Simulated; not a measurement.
```
The HfGe2N4 monolayer under a gate
1.0
     3.13227    0.00000    0.00000
    -1.56613    2.71262    0.00000
     0.00000    0.00000   45.03376
N Ge Hf
4 2 1
Direct
  0.00000 0.00000 0.41857
  0.33333 0.66667 0.47293
  0.33333 0.66667 0.52707
  0.00000 0.00000 0.58143
  0.33333 0.66667 0.43142
  0.33333 0.66667 0.56858
  0.00000 0.00000 0.50000
# method: plane-wave DFT, PBE-D3(BJ), built-in PAW (and 1 further level or step)
# program: unnamed code
# settings of one run: cutoff 420 eV, 54×54×1 k-mesh, Fermi-Dirac occupations, smearing width 0.02585 eV, 1 layers, stack HfGe2N4 monolayer, gates one, above, added electrons 0, PAW set soft 2, distance from the layer to a gate 6.5 Å
# cost: 12 runs, 34 min in all on 4 threads of Intel Xeon Platinum 8375C at 2.90GHz (Ice Lake), shared host (the runs of this entry)
# notes: The program’s warnings: xc potential rough in thin density. Spin-orbit coupling is left out, which matters for the bands of elements this heavy. The outer anions sit over the metal atoms, one of several polytypes of such layers and not the lowest for every compound.
# gap with uncharged gates: 1.64 eV
# gate voltage at 10×10¹³ holes per cm²: -11.39 V
# Fermi level shift at 10×10¹³ holes per cm²: -0.84 eV
# gate voltage at 10×10¹³ electrons per cm²: +11.18 V
# Fermi level shift at 10×10¹³ electrons per cm²: +1.04 eV
# total capacitance near 8×10¹³ holes per cm²: 1.52 µF/cm²
# mean quantum capacitance near 4.5×10¹³ electrons per cm²: 113 µF/cm²
```

[Logs are printed without paths, hosts, clocks, repeated set-up lines and the standing remarks that a program may print on its own settings, such as how far it seeks lower states.]

[Hosts, paths, dates, database ids (printed as entryN), source tags and the programs' standing remarks are cut or masked in the printed files.]

[Maps of the electrostatic potential energy from the program leave out the sawtooth potential of an applied field or a dipole correction, so their vacuum need not be flat; planar profiles and work functions include it.]
